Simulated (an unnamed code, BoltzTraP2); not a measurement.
## Carriers in KLaSe2 (invented, started as CuAu-ordered zincblende)

Aim: where do the bands of KLaSe2 (invented, started as CuAu-ordered zincblende) have their extrema, how heavy are electrons and holes, and what Seebeck coefficient follows?

Method: DFT PBEsol, scalar-relativistic, plane waves, PAW, in the unnamed code.

Report form: the programs' logs are mostly left out.

### 1. The starting structure

Symmetry: P-4m2, No. 115, tetragonal system. Conventional cell: a = 5.226 Å, b = 5.226 Å, c = 7.390 Å, α = 90.00°, β = 90.00°, γ = 90.00°. Nearest to K lie 4 Se at 3.20 Å. Nearest to La lie 4 Se at 3.20 Å. Nearest to Se lie 2 K at 3.20 Å and 2 La at 3.20 Å. Farther neighbours and most contacts between anions are not listed.

### 2. A first look on a coarse mesh

A cheap first run: it tells metal from semiconductor and sets the mesh and the occupations of what follows.

Contents of input.yaml:

```yaml
crystal:
  lattice:
    - [5.22558, 0.0, 0.0]
    - [0.0, 5.22558, 0.0]
    - [0.0, 0.0, 7.39008]
  atoms:
    - { symbol: K, position: [0.0, 0.0, 0.0] }
    - { symbol: La, position: [0.5, 0.5, 0.5] }
    - { symbol: Se, position: [0.0, 0.5, 0.25] }
    - { symbol: Se, position: [0.5, 0.0, 0.75] }
kpoints:
  mp_grid: { grid: [4, 4, 4] }
hamiltonian:
  xc: pbesol
scf:
  occupations: { method: gaussian, width: 0.1 }
output:
  forces: true
  stress: true
  eigenvalues: true
```

Started as:

```console
dft run input.yaml --threads 2 --pin off --max-ram 5120MiB --backend cpu --events-out ev --progress --plain --runs-dir out
```

Wall time 2.3 s (2 threads of AMD EPYC 9R45, shared host); peak memory 0.51 GiB.

A gap read on the k-mesh alone can miss the band edges.

This step gave:

```yaml
free_energy: -18530.3826 eV
pressure: -4.695 GPa
energy_per_atom: -4632.5957 eV
volume_per_atom: 50.45 Å³
vbm_k: 0, 0, -0.5
cbm_k: 0, 0, 0
gap_on_the_ground_state_mesh: 1.790 eV
direct_gap_on_the_ground_state_mesh: 1.795 eV
```

Force by atom:

```tsv
atom	x (eV/Å)	y (eV/Å)	z (eV/Å)	size
K1	0.00	0.00	0.00	0.00
La2	0.00	0.00	0.00	0.00
Se3	0.00	0.00	1.61	1.61
Se4	0.00	0.00	-1.61	1.61
```

The cell starts stretched (-4.7 GPa), and the mesh shows a gap of 1.79 eV.

### 3. Rough relaxation

The start is far from rest, so a rough relaxation on the coarse mesh comes first.

input.yaml: that of step 2 with these lines changed.

```diff
@@ -20 +20,6 @@
   eigenvalues: true
+relax:
+  adjacent_minimum: "off"
+  f_tol: 0.05
+  max_steps: 80
+  cell: { stress_tol: 0.5 }
```

Run time: 14 s. Hardware: 2 threads; peak memory 0.54 GiB; 27 s of CPU time.

Step by step:

```tsv
step	energy less that of the first step (eV)	largest force component (eV/Å)	pressure (GPa)	volume (Å³)
1	0.0000	1.6125	-4.69	201.80
2	-0.8192	0.8327	-3.29	188.59
3	-1.1335	0.4478	0.61	169.15
4	-1.1686	0.0359	-0.37	171.17
5	-1.1821	0.0178	-0.18	168.98
6	-1.1976	0.0851	0.17	165.23
7	-1.2019	0.0318	0.20	165.41
8*	-1.2011	0.0314	0.20	165.41
```

Relaxation steps marked * repeat the geometry before them on a plane-wave basis chosen anew for their cell, so energy and pressure can jump there.

The run keeps the 8 symmetry operations that it works with, so distortions that break them were not tested.

```tsv
conventional cell, symmetrised	before	after	change
a (Å)	5.226	4.670	-10.6 %
b (Å)	5.226	4.670	-10.6 %
c (Å)	7.390	7.586	+2.6 %
volume (Å³/atom)	50.45	41.35	-18.0 %
```

The atoms that moved most (Å, as changes of fractional coordinates times the final cell):

```tsv
atom	dx	dy	dz	length
Se4	0.000	0.000	-0.265	0.265
Se3	0.000	0.000	0.265	0.265
```

The relaxed structure:

```cif
data_structure
_symmetry_space_group_name_H-M 'P 1'
_symmetry_Int_Tables_number 1
_cell_length_a 4.6697
_cell_length_b 4.6697
_cell_length_c 7.5856
_cell_angle_alpha 90.000
_cell_angle_beta 90.000
_cell_angle_gamma 90.000
_cell_volume 165.41
loop_
_atom_site_label
_atom_site_type_symbol
_atom_site_fract_x
_atom_site_fract_y
_atom_site_fract_z
_atom_site_occupancy
K1 K 0.00000 0.00000 0.00000 1
La2 La 0.50000 0.50000 0.50000 1
Se3 Se 0.00000 0.50000 0.28487 1
Se4 Se 0.50000 0.00000 0.71513 1
```

This step gave:

```yaml
free_energy: -18531.5838 eV
pressure: 0.1992 GPa
energy_per_atom: -4632.8959 eV
volume_per_atom: 41.35 Å³
vbm_k: 0, 0, 0
gap_on_the_ground_state_mesh: 2.356 eV
direct_gap_on_the_ground_state_mesh: 2.356 eV
```

The relaxation ends with a largest force component of 0.031 eV/Å and a pressure of 0.20 GPa.

### 4. Relaxation

Gaps and masses hang on the geometry, which is therefore relaxed at this level first.

Contents of input.yaml:

```yaml
crystal:
  lattice:
    - [4.6696724179, 0.0, 0.0]
    - [0.0, 4.6696724179, 0.0]
    - [0.0, 0.0, 7.5855750458]
  atoms:
    - { symbol: K, position: [0.0, 0.0, 0.0] }
    - { symbol: La, position: [0.5, 0.5, 0.5] }
    - { symbol: Se, position: [0.0, 0.5, 0.2848742897] }
    - { symbol: Se, position: [0.5, 0.0, 0.7151257103] }
kpoints:
  mp_grid: { grid: [6, 6, 4] }
hamiltonian:
  xc: pbesol
scf:
  occupations: { method: gaussian, width: 0.02 }
output:
  forces: true
  stress: true
  eigenvalues: true
  write_density: true
  write_potential: true
  elf: true
  volumetric_format: npy
relax:
  adjacent_minimum: "off"
  f_tol: 0.005
  max_steps: 80
  cell: { stress_tol: 0.05 }
```

Elapsed: 15 s, on 2 threads; peak memory 0.56 GiB.

Relaxation path:

```tsv
step	energy less that of the first step (eV)	largest force component (eV/Å)	pressure (GPa)	volume (Å³)
1	0.0000	0.0352	0.20	165.41
2	-0.0017	0.0190	0.06	166.61
3	-0.0021	0.0138	0.02	167.24
4	-0.0022	0.0058	-0.04	167.44
5	-0.0022	0.0001	0.00	167.17
6*	-0.0023	0.0001	0.00	167.17
```

Relaxation steps marked * repeat the geometry before them on a plane-wave basis chosen anew for their cell, so energy and pressure can jump there.

The run keeps the 8 symmetry operations that it works with, so distortions that break them were not tested.

```tsv
conventional cell, symmetrised	before	after	change
a (Å)	4.670	4.667	-0.1 %
b (Å)	4.670	4.667	-0.1 %
c (Å)	7.586	7.676	+1.2 %
volume (Å³/atom)	41.35	41.79	+1.1 %
```

The atoms that moved most (Å, as changes of fractional coordinates times the final cell):

```tsv
atom	dx	dy	dz	length
Se3	0.000	0.000	0.014	0.014
Se4	0.000	0.000	-0.014	0.014
```

The relaxed structure:

```xyz
4
Lattice="4.6666 0.0000 0.0000 0.0000 4.6666 0.0000 0.0000 0.0000 7.6763" Properties=species:S:1:pos:R:3 pbc="T T T"
K     0.0000    0.0000    0.0000
La    2.3333    2.3333    3.8382
Se    0.0000    2.3333    2.2007
Se    2.3333    0.0000    5.4757
```

This step gave:

| Item | Value |
| --- | --- |
| free energy | -18531.5867 eV |
| pressure | -0.003469 GPa |
| energy per atom | -4632.8967 eV |
| volume per atom | 41.79 Å³ |
| gap on the ground-state mesh | 2.332 eV |
| direct gap on the ground-state mesh | 2.332 eV |

Valence density in the ac plane at fractional y = 0.000, with atoms of K and Se within 0.2 Å of it. It is the smooth field of the valence electrons, not physical close to the nuclei.

Values in e/Å³, 23 rows by 14 columns, each cell a mean:
```
 4  3  1  0  0  0  0  0  0  0  0  1  2  4
 2  2  1  0  0  0  0  0  0  0  0  0  1  2
 1  0  0  0  0  0  0  0  0  0  0  0  0  1
 0  0  0  0  0  0  1  1  1  0  0  0  0  0
 0  0  0  0  0  1  3  4  2  1  0  0  0  0
 0  0  0  0  1  3 13 21  8  1  0  0  0  0
 0  0  0  0  1  4 21 35 12  2  0  0  0  0
 0  0  0  0  1  2  7 11  4  1  0  0  0  0
 0  0  0  0  0  1  1  2  1  1  0  0  0  0
 0  0  0  0  0  0  0  0  0  0  0  0  0  0
 0  0  0  0  0  0  0  0  0  0  0  0  0  0
 0  0  0  0  0  0  0  0  0  0  0  0  0  0
 0  0  0  0  0  0  0  0  0  0  0  0  0  0
 0  0  0  0  0  0  0  0  0  0  0  0  0  0
 0  0  0  0  0  0  0  0  0  0  0  0  0  0
 0  0  0  0  0  0  0  0  0  0  0  0  0  0
 0  0  0  0  0  0  0  0  0  0  0  0  0  0
 0  0  0  0  0  0  0  0  0  0  0  0  0  0
 0  0  0  0  0  0  0  0  0  0  0  0  0  0
 0  0  0  0  0  0  0  0  0  0  0  0  0  0
 2  1  0  0  0  0  0  0  0  0  0  0  1  1
 4  3  1  0  0  0  0  0  0  0  0  0  2  3
 4  4  2  0  0  0  0  0  0  0  0  1  2  4
```
Columns run along a (4.7 Å), rows up along c (7.7 Å). Atoms in or near the plane, at fractional coordinates: K at (0.00, 0.00), Se at (0.50, 0.71).

Electrostatic potential energy in the ac plane at fractional y = 0.000, with atoms of K and Se within 0.2 Å of it. With pseudopotentials it is smooth inside the atoms' cores, unlike the true potential.

Values in eV, 23 rows by 14 columns, each cell a mean:
```
-32 -31 -17   0   5   7   8   8   7   6   4  -5 -25 -32
-28 -20  -6   3   6   7   7   8   7   7   5   0 -12 -25
 -7  -3   2   5   6   6   6   5   6   6   6   4   0  -5
  4   5   6   6   5   1  -6  -8  -3   3   6   6   5   4
  7   7   7   6   0 -11 -13 -12 -13  -7   4   7   7   7
  8   8   8   6  -6 -13  -5  -3  -8 -13   1   7   8   8
  9   9   8   6  -8 -12  -3  -1  -6 -14   0   7   9   9
  9   9   9   7  -3 -13  -8  -6 -11 -12   3   8   9   9
  9   9   9   8   3  -7 -13 -13 -11  -2   6   9   9   9
  9   9   9   9   7   4   0  -1   2   6   8   9   9   9
  9   9   9   9   8   7   7   6   7   8   8   9   9   9
  9   9   9   9   8   8   7   7   8   8   8   9   9   9
  9   9   9   9   8   8   7   7   7   8   8   9   9   9
  9   9   9   8   8   8   7   7   7   8   8   9   9   9
  9   9   9   9   8   8   7   7   7   8   8   9   9   9
  9   9   9   8   8   8   7   7   8   8   8   9   9   9
  9   8   8   8   8   8   8   8   8   8   8   8   8   9
  7   7   8   8   8   8   8   8   8   8   8   8   8   7
  5   6   6   7   7   7   8   8   8   7   7   7   6   5
  0   2   4   6   7   7   7   7   7   7   6   5   3   1
-20 -13  -2   3   6   7   7   7   7   6   5   2  -6 -17
-32 -28 -13   1   5   6   7   7   7   6   4  -3 -20 -31
-32 -32 -20  -1   5   6   7   7   7   6   3  -7 -28 -32
```
Columns run along a (4.7 Å; values clipped at the 3rd and 97th percentile), rows up along c (7.7 Å). Atoms in or near the plane, at fractional coordinates: K at (0.00, 0.00), Se at (0.50, 0.71).

ELF in the ac plane at fractional y = 0.000, with atoms of K and Se within 0.2 Å of it. It is the smooth field of the valence electrons, not physical close to the nuclei.

Ten even steps from '_' (0.00) to '@' (0.86), each cell a mean:
```
%%@@@@++____--==::__..##@@@@
@@@@##::__--**##++::__==%%@@
%%**::__--##%%@@%%**....==##
::..__--##@@@@@@@@%%**..__..
____::##@@@@%%##%%@@%%++..__
__..++%%@@%%++--**@@@@##--__
__::**%%@@##--..++%%@@%%==..
__::**%%@@%%**++##%%%%##==..
__..++##%%@@%%%%%%%%%%##--__
____--**%%%%@@@@%%%%##++::__
____..==**##%%%%%%##++::____
______..--++****++==::..____
________....::::::..________
____________________________
____________________________
____________________________
____________________________
____________________________
____________________________
**++::________________..--++
@@@@##--____________..++%%@@
@@@@@@**..__________--%%@@@@
##@@@@##..__________--%%@@%%
```
Columns run along a (4.7 Å), rows up along c (7.7 Å). Atoms in or near the plane, at fractional coordinates: K at (0.00, 0.00), Se at (0.50, 0.71).

### 5. Tighter thresholds

The runs that follow take small differences, which need a base closer to rest than an ordinary relaxation gives.

input.yaml, the sections that differ from step 4:

```yaml
crystal:
  lattice:
    - [4.6666210657, 0.0, 0.0]
    - [0.0, 4.6666210657, 0.0]
    - [0.0, 0.0, 7.6763243236]
  atoms:
    - { symbol: K, position: [0.0, 0.0, 0.0] }
    - { symbol: La, position: [0.5, 0.5, 0.5] }
    - { symbol: Se, position: [0.0, 0.5, 0.2866820931] }
    - { symbol: Se, position: [0.5, 0.0, 0.7133179069] }
scf:
  occupations: { method: fixed }
relax:
  adjacent_minimum: "off"
  f_tol: 0.001
  max_steps: 60
  cell: { stress_tol: 0.01 }
# kpoints, hamiltonian, output: as in step 4
```

It took 5.1 s on 2 threads; peak memory 0.56 GiB; 10 s of CPU time.

Little changed from the start: no atom moved by 0.005 Å and no cell edge by 0.1 %.

Valence density in the ac plane at fractional y = 0.000, with atoms of K and Se within 0.2 Å of it. It is the smooth field of the valence electrons, not physical close to the nuclei.

Values in e/Å³, 23 rows by 14 columns, each cell a mean:
```
 4  3  1  0  0  0  0  0  0  0  0  1  2  4
 2  2  1  0  0  0  0  0  0  0  0  0  1  2
 1  0  0  0  0  0  0  0  0  0  0  0  0  1
 0  0  0  0  0  0  1  1  1  0  0  0  0  0
 0  0  0  0  0  1  3  4  2  1  0  0  0  0
 0  0  0  0  1  3 13 21  8  1  0  0  0  0
 0  0  0  0  1  4 21 35 12  2  0  0  0  0
 0  0  0  0  1  2  7 11  4  1  0  0  0  0
 0  0  0  0  0  1  1  2  1  1  0  0  0  0
 0  0  0  0  0  0  0  0  0  0  0  0  0  0
 0  0  0  0  0  0  0  0  0  0  0  0  0  0
 0  0  0  0  0  0  0  0  0  0  0  0  0  0
 0  0  0  0  0  0  0  0  0  0  0  0  0  0
 0  0  0  0  0  0  0  0  0  0  0  0  0  0
 0  0  0  0  0  0  0  0  0  0  0  0  0  0
 0  0  0  0  0  0  0  0  0  0  0  0  0  0
 0  0  0  0  0  0  0  0  0  0  0  0  0  0
 0  0  0  0  0  0  0  0  0  0  0  0  0  0
 0  0  0  0  0  0  0  0  0  0  0  0  0  0
 0  0  0  0  0  0  0  0  0  0  0  0  0  0
 2  1  0  0  0  0  0  0  0  0  0  0  1  1
 4  3  1  0  0  0  0  0  0  0  0  0  2  3
 4  4  2  0  0  0  0  0  0  0  0  1  2  4
```
Columns run along a (4.7 Å), rows up along c (7.7 Å). Atoms in or near the plane, at fractional coordinates: K at (0.00, 0.00), Se at (0.50, 0.71).

ELF in the ac plane at fractional y = 0.000, with atoms of K and Se within 0.2 Å of it. It is the smooth field of the valence electrons, not physical close to the nuclei.

Ten even steps from '_' (0.00) to '@' (0.86), each cell a mean:
```
%%@@@@++____--==::__..##@@@@
@@@@##::__--**##++::__==%%@@
%%**::__--##%%@@%%**....==##
::..__--##@@@@@@@@%%**..__..
____::##@@@@%%##%%@@%%++..__
__..++%%@@%%++--**@@@@##--__
__::**%%@@##--..++%%@@%%==..
__::**%%@@%%**++##%%%%##==..
__..++##%%@@%%%%%%%%%%##--__
____--**%%%%@@@@%%%%##++::__
____..==**##%%%%%%##++::____
______..--++****++==::..____
________....::::::..________
____________________________
____________________________
____________________________
____________________________
____________________________
____________________________
**++::________________..--++
@@@@##--____________..++%%@@
@@@@@@**..__________--%%@@@@
##@@@@##..__________--%%@@%%
```
Columns run along a (4.7 Å), rows up along c (7.7 Å). Atoms in or near the plane, at fractional coordinates: K at (0.00, 0.00), Se at (0.50, 0.71).

Electrostatic potential energy in the ac plane at fractional y = 0.000, with atoms of K and Se within 0.2 Å of it. With pseudopotentials it is smooth inside the atoms' cores, unlike the true potential.

Ten even steps from '_' (-32 eV) to '@' (9 eV), each cell a mean:
```
____--##%%@@@@@@@@@@%%**..__
..::**%%@@@@@@@@@@@@%%##==..
**##%%@@@@@@@@@@@@@@@@%%##**
%%%%@@@@%%##**++**%%@@@@@@%%
@@@@@@@@##++======**%%@@@@@@
@@@@@@@@**==**##++==##@@@@@@
@@@@@@@@++==####**==##@@@@@@
@@@@@@@@**==++**++==%%@@@@@@
@@@@@@@@%%**====++##@@@@@@@@
@@@@@@@@@@%%####%%@@@@@@@@@@
@@@@@@@@@@@@@@@@@@@@@@@@@@@@
@@@@@@@@@@@@@@@@@@@@@@@@@@@@
@@@@@@@@@@@@@@@@@@@@@@@@@@@@
@@@@@@@@@@@@@@@@@@@@@@@@@@@@
@@@@@@@@@@@@@@@@@@@@@@@@@@@@
@@@@@@@@@@@@@@@@@@@@@@@@@@@@
@@@@@@@@@@@@@@@@@@@@@@@@@@@@
@@@@@@@@@@@@@@@@@@@@@@@@@@@@
@@@@@@@@@@@@@@@@@@@@@@@@@@@@
##%%%%@@@@@@@@@@@@@@@@%%%%##
::==##%%@@@@@@@@@@@@%%%%**--
____==%%%%@@@@@@@@@@%%**::__
____::##%%@@@@@@@@@@%%++..__
```
Columns run along a (4.7 Å; values clipped at the 3rd and 97th percentile), rows up along c (7.7 Å). Atoms in or near the plane, at fractional coordinates: K at (0.00, 0.00), Se at (0.50, 0.71).

### 6. Band mesh and path

Transport needs the bands over the whole zone. They are solved at fixed density on 12×12×8 points, with empty bands.

input.yaml, the sections that differ from step 5:

```yaml
kpoints:
  mp_grid: { grid: [6, 6, 4] }
  band_path:
    path:
      - [[0.0, 0.0, 0.0], [0.0, 0.5, 0.0], [0.5, 0.5, 0.0], [0.0, 0.0, 0.0], [0.0, 0.0, 0.5], [0.0, 0.5, 0.5], [0.5, 0.5, 0.5], [0.0, 0.0, 0.5]]
      - [[0.0, 0.5, 0.0], [0.0, 0.5, 0.5]]
      - [[0.5, 0.5, 0.0], [0.5, 0.5, 0.5]]
    npoints: 8
scf:
  occupations: { method: gaussian, width: 0.01 }
  n_extra_bands: 10
output:
  eigenvalues: true
  boltztrap: { nscf_kmesh: [12, 12, 8] }
checkpoint:
  read: start.run
  write: ck
  compress: false
  write_wavefunctions: false
  write_every: 100000
# crystal, hamiltonian: as in step 5
# relax: removed
```

Wall time 10 s (2 threads); peak memory 0.73 GiB.

Numbers from this step:

| Item | Value |
| --- | --- |
| free energy | -18531.5868 eV |

The electronic bands at the labelled points (eV, zero at the Fermi level of the run; v1 is the highest filled band, c1 the lowest empty one):

```tsv
point	v4	v3	v2	v1	c1	c2	c3	c4
Γ	-2.29	-2.29	-1.17	-1.17	1.17	1.88	2.05	2.09
halfway	-2.21	-2.10	-1.67	-1.31	1.63	1.93	2.03	2.03
X	-2.29	-2.12	-1.66	-1.46	1.77	1.93	1.99	2.01
halfway	-2.03	-1.81	-1.68	-1.49	1.78	1.81	2.02	2.02
M	-1.65	-1.56	-1.55	-1.55	1.69	1.69	1.97	2.04
halfway	-2.06	-2.06	-1.94	-1.40	1.76	1.92	2.02	2.03
Γ	-2.29	-2.29	-1.17	-1.17	1.17	1.88	2.05	2.09
halfway	-2.28	-2.28	-1.18	-1.18	1.36	1.88	2.05	2.09
Z	-2.27	-2.27	-1.20	-1.20	1.58	1.89	2.05	2.09
halfway	-2.21	-2.15	-1.65	-1.33	1.77	1.96	2.00	2.03
R	-2.25	-2.12	-1.67	-1.47	1.85	1.94	1.97	1.99
halfway	-2.01	-1.93	-1.75	-1.61	1.83	1.85	1.99	2.00
A	-1.85	-1.81	-1.54	-1.54	1.70	1.70	1.97	2.02
halfway	-2.07	-2.07	-1.89	-1.57	1.84	1.97	2.01	2.01
Z	-2.27	-2.27	-1.20	-1.20	1.58	1.89	2.05	2.09
jump to X	-2.29	-2.12	-1.66	-1.46	1.77	1.93	1.99	2.01
halfway	-2.27	-2.12	-1.67	-1.47	1.81	1.93	1.98	2.01
R	-2.25	-2.12	-1.67	-1.47	1.85	1.94	1.97	1.99
jump to M	-1.65	-1.56	-1.55	-1.55	1.69	1.69	1.97	2.04
halfway	-1.73	-1.70	-1.55	-1.55	1.70	1.70	1.97	2.03
A	-1.85	-1.81	-1.54	-1.54	1.70	1.70	1.97	2.02
```

On this path the gap is direct, 2.33 eV, with the valence top at Γ and the conduction bottom at Γ.

### 7. Search between mesh points

An extremum need not lie on a mesh point. Small steps around each candidate give slope and curvature, and a Newton step moves towards the true extremum.

input.yaml, the sections that differ from step 6:

```yaml
kpoints:
  mp_grid: { grid: [6, 6, 4] }
output:
  eigenvalues: true
  eigenstates:
    kpoints:
      - [0.416666667, 0.416666667, 0.0]
      - [0.454661911, 0.416666667, 0.0]
      - [0.416666667, 0.454661911, 0.0]
      - [0.416666667, 0.416666667, 0.0625]
      - [0.443533361, 0.443533361, 0.0]
      - [0.443533361, 0.389799972, 0.0]
      - [0.443533361, 0.416666667, 0.044194174]
      - [0.443533361, 0.416666667, -0.044194174]
      - [0.416666667, 0.443533361, 0.044194174]
      - [0.416666667, 0.443533361, -0.044194174]
      - [0.378671423, 0.416666667, 0.0]
      - [0.416666667, 0.378671423, 0.0]
      - [0.416666667, 0.416666667, -0.0625]
      - [0.389799972, 0.389799972, 0.0]
      - [0.389799972, 0.443533361, 0.0]
      - [0.389799972, 0.416666667, -0.044194174]
      - [0.389799972, 0.416666667, 0.044194174]
      - [0.416666667, 0.389799972, -0.044194174]
      - [0.416666667, 0.389799972, 0.044194174]
# crystal, hamiltonian, scf, checkpoint: as in step 6
```

Elapsed: 2.8 s, on 2 threads; peak memory 0.52 GiB; 5.4 s of CPU time.

### 8. Locating the extrema

input.yaml, the sections that differ from step 7:

```yaml
output:
  eigenvalues: true
  eigenstates:
    kpoints:
      - [0.412480328, 0.412480328, 0.0]
      - [0.425145409, 0.412480328, 0.0]
      - [0.412480328, 0.425145409, 0.0]
      - [0.412480328, 0.412480328, 0.020833333]
      - [0.421435893, 0.421435893, 0.0]
      - [0.421435893, 0.403524763, 0.0]
      - [0.421435893, 0.412480328, 0.014731391]
      - [0.421435893, 0.412480328, -0.014731391]
      - [0.412480328, 0.421435893, 0.014731391]
      - [0.412480328, 0.421435893, -0.014731391]
      - [0.399815247, 0.412480328, 0.0]
      - [0.412480328, 0.399815247, 0.0]
      - [0.412480328, 0.412480328, -0.020833333]
      - [0.403524763, 0.403524763, 0.0]
      - [0.403524763, 0.421435893, 0.0]
      - [0.403524763, 0.412480328, -0.014731391]
      - [0.403524763, 0.412480328, 0.014731391]
      - [0.412480328, 0.403524763, -0.014731391]
      - [0.412480328, 0.403524763, 0.014731391]
# crystal, kpoints, hamiltonian, scf, checkpoint: as in step 7
```

Elapsed: 2.7 s, on 2 threads; peak memory 0.5 GiB; 5.1 s of CPU time.

(Part 1 of 2 ends here.)

[Launcher and loader lines and one remark on files are left out of these logs.]

[Logs are printed without paths, hosts, clocks, repeated set-up lines and the standing remarks that a program may print on its own settings, such as how far it seeks lower states.]

[Hosts, paths, dates, database ids (printed as entryN), source tags and the programs' standing remarks are cut or masked in the printed files.]
